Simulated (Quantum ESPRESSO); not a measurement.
# 1T-SnSe2, 2 layers, AA stacking, stepped through biaxial strain, part 2 of 8

Wanted: a table for 1T-SnSe2, 2 layers, AA stacking against biaxial strain, and what can be fitted to it.

Quantum ESPRESSO 7.5; plane-wave DFT, PBE, GBRV ultrasoft pseudopotentials.

So far. Step 2 (Variable-cell relaxation of the reference):  The last row is no step: it is a fresh SCF in the final cell with a new plane-wave basis, +23 meV from the row before, a sign that the cell is biased by the basis (Pulay stress).

**3. Relaxing the ions, -4 %**

Level of this step: plane-wave DFT, PBE-D3(BJ), GBRV ultrasoft pseudopotentials (Quantum ESPRESSO).

The input, m0.relax.in:

```
&control
  prefix = 'm0.relax'
  outdir = './out'
  pseudo_dir = './pseudo'
  nstep = 40
  forc_conv_thr = 0.0003
  calculation = 'relax'
  tstress = .true.
/
&system
  ibrav = 0
  nat = 6
  ntyp = 2
  ecutwfc = 50
  ecutrho = 250
  vdw_corr = 'grimme-d3'
  dftd3_version = 4
  occupations = 'smearing'
  smearing = 'fd'
  degauss = 0.002
/
&electrons
  conv_thr = 1e-09
  mixing_beta = 0.4
  electron_maxstep = 120
  mixing_mode = 'plain'
/
&ions
/
ATOMIC_SPECIES
  Se  78.9710  se_pbe_v1.uspp.F.UPF
  Sn  118.7100  sn_pbe_v1.4.uspp.F.UPF
CELL_PARAMETERS angstrom
  3.65939200608000 0.00000000000000 0.00000000000000
  -1.82969600352000 3.16912644000000 0.00000000000000
  0.00000000000000 0.00000000000000 22.42097808600000
ATOMIC_POSITIONS crystal
  Se  0.666666666700 0.333333333300 0.293070285400
  Sn  0.000000000000 0.000000000000 0.364627276000
  Se  0.333333333300 0.666666666700 0.436224153600
  Se  0.666666666700 0.333333333300 0.563775846400
  Sn  0.000000000000 0.000000000000 0.635372724000
  Se  0.333333333300 0.666666666700 0.706929714600
K_POINTS automatic
  12 12 1 0 0 0
```

The run is started by

```
OMP_NUM_THREADS=1 mpirun -n 8 pw.x -nk 8 -in m0.relax.in > m0.relax.out
```

Output:

```text
[banner, memory and clock lines left out]
Program PWSCF v.7.5 starts
[citation notice left out]

[...]
Message from routine setup:
[...]
bravais-lattice index     =            0
     lattice parameter (alat)  =       6.9152  a.u.
     unit-cell volume          =    1754.6870 (a.u.)^3
     number of atoms/cell      =            6
     number of atomic types    =            2
     number of electrons       =        52.00
     number of Kohn-Sham states=           31
     kinetic-energy cutoff     =      50.0000  Ry
     charge density cutoff     =     250.0000  Ry
     scf convergence threshold =      1.0E-09
     mixing beta               =       0.4000
     number of iterations used =            8  plain     mixing
     energy convergence thresh.=      1.0E-04
     force convergence thresh. =      3.0E-04
     Exchange-correlation=  SLA  PW   PBX  PBC
                           (   1   4   3   4   0   0   0)
     nstep                     =           40

[...]
PseudoPot. # 1 for Se read from file:
     ./pseudo/se_pbe_v1.uspp.F.UPF
     Pseudo is Ultrasoft + core correction, Zval =  6.0
     Generated by new atomic code, or converted to UPF format
     Using radial grid of  877 points,  6 beta functions with:
                l(1) =   0
                l(2) =   0
                l(3) =   1
                l(4) =   1
                l(5) =   2
                l(6) =   2
     Q(r) pseudized with  8 coefficients,  rinner =    1.300   1.300   1.300
                                                       1.300   1.300

     PseudoPot. # 2 for Sn read from file:
     ./pseudo/sn_pbe_v1.4.uspp.F.UPF
     Pseudo is Ultrasoft + core correction, Zval = 14.0
     Generated by new atomic code, or converted to UPF format
     Using radial grid of  891 points,  6 beta functions with:
                l(1) =   0
                l(2) =   0
                l(3) =   1
                l(4) =   1
                l(5) =   2
                l(6) =   2
     Q(r) pseudized with  8 coefficients,  rinner =    1.350   1.350   1.350
                                                       1.350   1.350

     atomic species   valence    mass     pseudopotential
     Se                6.00    78.97100     Se( 1.00)
     Sn               14.00   118.71000     Sn( 1.00)

     12 Sym. Ops., with inversion, found

[...]
number of k points=    19  Fermi-Dirac smearing, width (Ry)=  0.0020
[...]
Dense  grid:   117099 G-vectors     FFT dimensions: (  36,  36, 216)

     Smooth grid:    83891 G-vectors     FFT dimensions: (  32,  32, 192)

     Initial potential from superposition of free atoms

     starting charge      49.9996, renormalised to      52.0000

     negative rho (up, down):  1.543E-04 0.000E+00
     Starting wfcs are   34 randomized atomic wfcs

     per-process dynamical memory:    97.6 Mb

     Self-consistent Calculation

     iteration #  1     ecut=    50.00 Ry     beta= 0.40
     Davidson diagonalization with overlap
     ethr =  1.00E-02,  avg # of iterations =  3.0

     negative rho (up, down):  4.612E-05 0.000E+00

     total energy              =    -492.99330909 Ry
     estimated scf accuracy    <       0.89562030 Ry

     iteration #  2     ecut=    50.00 Ry     beta= 0.40
[...]
negative rho (up, down):  9.309E-05 0.000E+00

[...]
total energy              =    -493.12174749 Ry
     estimated scf accuracy    <       0.13715381 Ry

     iteration #  3     ecut=    50.00 Ry     beta= 0.40
[...]
negative rho (up, down):  1.446E-04 0.000E+00

[...]
total energy              =    -493.14768800 Ry
     estimated scf accuracy    <       0.01297037 Ry

     iteration #  4     ecut=    50.00 Ry     beta= 0.40
[...]
negative rho (up, down):  1.736E-04 0.000E+00

[...]
total energy              =    -493.14771834 Ry
     estimated scf accuracy    <       0.00699434 Ry

     iteration #  5     ecut=    50.00 Ry     beta= 0.40
[...]
negative rho (up, down):  2.133E-04 0.000E+00

[...]
total energy              =    -493.14796262 Ry
     estimated scf accuracy    <       0.00908526 Ry

     iteration #  6     ecut=    50.00 Ry     beta= 0.40
[...]
negative rho (up, down):  2.271E-04 0.000E+00

[...]
total energy              =    -493.14870152 Ry
     estimated scf accuracy    <       0.00022623 Ry

[...]
iteration #  9     ecut=    50.00 Ry     beta= 0.40
[...]
negative rho (up, down):  2.365E-04 0.000E+00

[...]
total energy              =    -493.14884621 Ry
     estimated scf accuracy    <       0.00000052 Ry

     iteration # 10     ecut=    50.00 Ry     beta= 0.40
[...]
negative rho (up, down):  2.374E-04 0.000E+00

[...]
total energy              =    -493.14884666 Ry
     estimated scf accuracy    <       0.00000010 Ry

     iteration # 11     ecut=    50.00 Ry     beta= 0.40
[...]
negative rho (up, down):  2.379E-04 0.000E+00

[...]
total energy              =    -493.14884669 Ry
     estimated scf accuracy    <       0.00000002 Ry

     iteration # 12     ecut=    50.00 Ry     beta= 0.40
[...]
negative rho (up, down):  2.388E-04 0.000E+00

[...]
End of self-consistent calculation

          k = 0.0000 0.0000 0.0000 ( 10481 PWs)   bands (ev):

   -19.6882 -19.6882 -19.6882 -19.6882 -19.6301 -19.6296 -19.6122 -19.6122
   -19.6122 -19.6122 -12.6886 -12.5476 -11.2412 -10.9852  -4.8180  -4.1377
    -0.6050   0.6158   1.2103   1.2103   1.3010   1.3010   1.6358   1.6358
     1.7420   1.7420   3.4814   4.3778   5.1319   5.1962   6.4962

          k = 0.0000 0.0962 0.0000 ( 10497 PWs)   bands (ev):

   -19.6919 -19.6918 -19.6838 -19.6838 -19.6270 -19.6268 -19.6158 -19.6157
   -19.6126 -19.6125 -12.6093 -12.4689 -11.1761 -10.9240  -4.7842  -4.1491
    -0.5793   0.3766   0.5127   0.8107   0.9444   1.0523   1.2522   1.2942
     1.6697   1.7995   3.9881   4.5370   5.5850   5.6747   6.3473

[...]
the Fermi energy is     2.0664 ev

!    total energy              =    -493.14884671 Ry
     estimated scf accuracy    <          8.0E-10 Ry
     smearing contrib. (-TS)   =      -0.00000029 Ry
     internal energy E=F+TS    =    -493.14884641 Ry

     The total energy is F=E-TS. E is the sum of the following terms:
     one-electron contribution =   -1583.94914838 Ry
     hartree contribution      =     812.43719611 Ry
     xc contribution           =    -205.23799900 Ry
     ewald contribution        =     483.74374506 Ry
     DFT-D3 Dispersion         =      -0.14264020 Ry

     convergence has been achieved in  12 iterations

     negative rho (up, down):  2.388E-04 0.000E+00

     Forces acting on atoms (cartesian axes, Ry/au):

     atom    1 type  1   force =     0.00000000   -0.00000000   -0.02206158
     atom    2 type  2   force =     0.00000000   -0.00000000   -0.00037803
     atom    3 type  1   force =     0.00000000    0.00000000    0.01925663
     atom    4 type  1   force =    -0.00000000   -0.00000000   -0.01925663
     atom    5 type  2   force =     0.00000000    0.00000000    0.00037803
     atom    6 type  1   force =     0.00000000    0.00000000    0.02206158

     Total force =     0.041417     Total SCF correction =     0.000119

     Computing stress (Cartesian axis) and pressure

     negative rho (up, down):  2.388E-04 0.000E+00
          total   stress  (Ry/bohr**3)                   (kbar)     P=       34.72
   0.00028955   0.00000000   0.00000000           42.59        0.00        0.00
   0.00000000   0.00028955   0.00000000            0.00       42.59        0.00
   0.00000000   0.00000000   0.00012889            0.00        0.00       18.96

     BFGS Geometry Optimization
     Energy error            =      1.7E-03 Ry
     Gradient error          =      2.2E-02 Ry/Bohr

     number of scf cycles    =   1
     number of bfgs steps    =   0

     energy             new  =    -493.1488467058 Ry

     new trust radius        =       0.0220615809 bohr
     new conv_thr            =       0.0000000010 Ry

ATOMIC_POSITIONS (crystal)
Se               0.6666666667        0.3333333333        0.2925495906
Sn              -0.0000000000       -0.0000000000        0.3646183537
Se               0.3333333333        0.6666666667        0.4366786463
Se               0.6666666667        0.3333333333        0.5633213537
Sn               0.0000000000        0.0000000000        0.6353816463
Se               0.3333333333        0.6666666667        0.7074504094

[...]
NEW-OLD atomic charge density approx. for the potential

     negative rho (up, down):  2.401E-04 0.000E+00

     per-process dynamical memory:   110.4 Mb

[...]
!    total energy              =    -493.15035060 Ry
[...]
Total force =     0.031260     Total SCF correction =     0.000018
[...]
number of bfgs steps    =   1
[...]
energy             new  =    -493.1503506031 Ry
[...]
new trust radius        =       0.0242677390 bohr
[...]
!    total energy              =    -493.15151851 Ry
[...]
Total force =     0.020552     Total SCF correction =     0.000041
[...]
number of bfgs steps    =   2
[...]
energy             new  =    -493.1515185107 Ry
[...]
new trust radius        =       0.0364016085 bohr
[...]
!    total energy              =    -493.15237631 Ry
[...]
Total force =     0.006101     Total SCF correction =     0.000008
[...]
number of bfgs steps    =   3
[...]
energy             new  =    -493.1523763125 Ry
[...]
new trust radius        =       0.0143878695 bohr
[...]
!    total energy              =    -493.15245407 Ry
[...]
Total force =     0.003606     Total SCF correction =     0.000016
[...]
number of bfgs steps    =   4
[...]
energy             new  =    -493.1524540740 Ry
[...]
new trust radius        =       0.0035013485 bohr
[...]
!    total energy              =    -493.15246952 Ry
[...]
Total force =     0.003711     Total SCF correction =     0.000014
[...]
number of bfgs steps    =   5
[...]
energy             new  =    -493.1524695177 Ry
[...]
WARNING: bfgs curvature condition failed, Theta= 0.931
     new trust radius        =       0.0038514834 bohr
[...]
!    total energy              =    -493.15249078 Ry
[...]
!    total energy              =    -493.15266481 Ry
[...]
Total force =     0.004281     Total SCF correction =     0.000013
[...]
number of bfgs steps    =   9
[...]
energy             new  =    -493.1526648122 Ry
[...]
new trust radius        =       0.0194981346 bohr
[...]
!    total energy              =    -493.15278338 Ry
[...]
Total force =     0.004390     Total SCF correction =     0.000017
[...]
number of bfgs steps    =  10
[...]
energy             new  =    -493.1527833816 Ry
[...]
new trust radius        =       0.0292472019 bohr
[...]
Self-consistent Calculation

     iteration #  1     ecut=    50.00 Ry     beta= 0.40
     Davidson diagonalization with overlap
     ethr =  1.00E-06,  avg # of iterations =  9.2

     negative rho (up, down):  2.337E-04 0.000E+00

     total energy              =    -493.14982198 Ry
     estimated scf accuracy    <       0.00604358 Ry

[...]
iteration #  9     ecut=    50.00 Ry     beta= 0.40
[...]
```

The job ended after 7.5 min (8 MPI ranks of Arm Neoverse V2, shared host; peak memory 1.6 GiB).

The steps of the relaxation:

```
step  energy less that of the first step (eV)  largest force (eV/Å)
   1                                   0.0000                0.5672
   2                                  -0.0205                0.4323
   3                                  -0.0364                0.2924
   4                                  -0.0480                0.0973
   5                                  -0.0491                0.0415
   6                                  -0.0493                0.0499
   7                                  -0.0496                0.0569
   8                                  -0.0501                0.0636
   9                                  -0.0508                0.0699
  10                                  -0.0519                0.0752
  11                                  -0.0536                0.0788
  12                                  -0.0557                0.0784
  13                                  -0.0582                0.0708
  14                                  -0.0603                0.0488
  15                                  -0.0606                0.0279
  16                                  -0.0607                0.0148
  17                                  -0.0607                0.0022
```

The atoms that moved most (Å):

```
atom     dx     dy      dz  length
 Se6  0.000  0.000   0.170   0.170
 Se1  0.000  0.000  -0.170   0.170
 Sn5  0.000  0.000   0.120   0.120
 Sn2  0.000  0.000  -0.120   0.120
 Se3  0.000  0.000  -0.071   0.071
 Se4  0.000  0.000   0.071   0.071
```

The relaxed structure:

```cif
data_structure
_symmetry_space_group_name_H-M 'P 1'
_symmetry_Int_Tables_number 1
_cell_length_a 3.6594
_cell_length_b 3.6594
_cell_length_c 22.4210
_cell_angle_alpha 90.000
_cell_angle_beta 90.000
_cell_angle_gamma 120.000
_cell_volume 260.02
loop_
_atom_site_label
_atom_site_type_symbol
_atom_site_fract_x
_atom_site_fract_y
_atom_site_fract_z
_atom_site_occupancy
Se1 Se 0.66667 0.33333 0.28551 1
Sn2 Sn 0.00000 0.00000 0.35927 1
Se3 Se 0.33333 0.66667 0.43308 1
Se4 Se 0.66667 0.33333 0.56692 1
Sn5 Sn 0.00000 0.00000 0.64073 1
Se6 Se 0.33333 0.66667 0.71449 1
```

The relaxation lowers the energy by 10 meV an atom.

This step gave:

```
free energy  : -6709.6926 eV
Fermi energy : 2.067 eV
```

(Part 2 of 8 ends here.)

[Logs are printed without paths, hosts, clocks, repeated set-up lines and the standing remarks that a program may print on its own settings, such as how far it seeks lower states.]

[Hosts, paths, dates, database ids (printed as entryN), source tags and the programs' standing remarks are cut or masked in the printed files.]

[Maps of the electrostatic potential energy from the unnamed code leave out the sawtooth potential of an applied field or a dipole correction, so their vacuum need not be flat; planar profiles and work functions include it.]
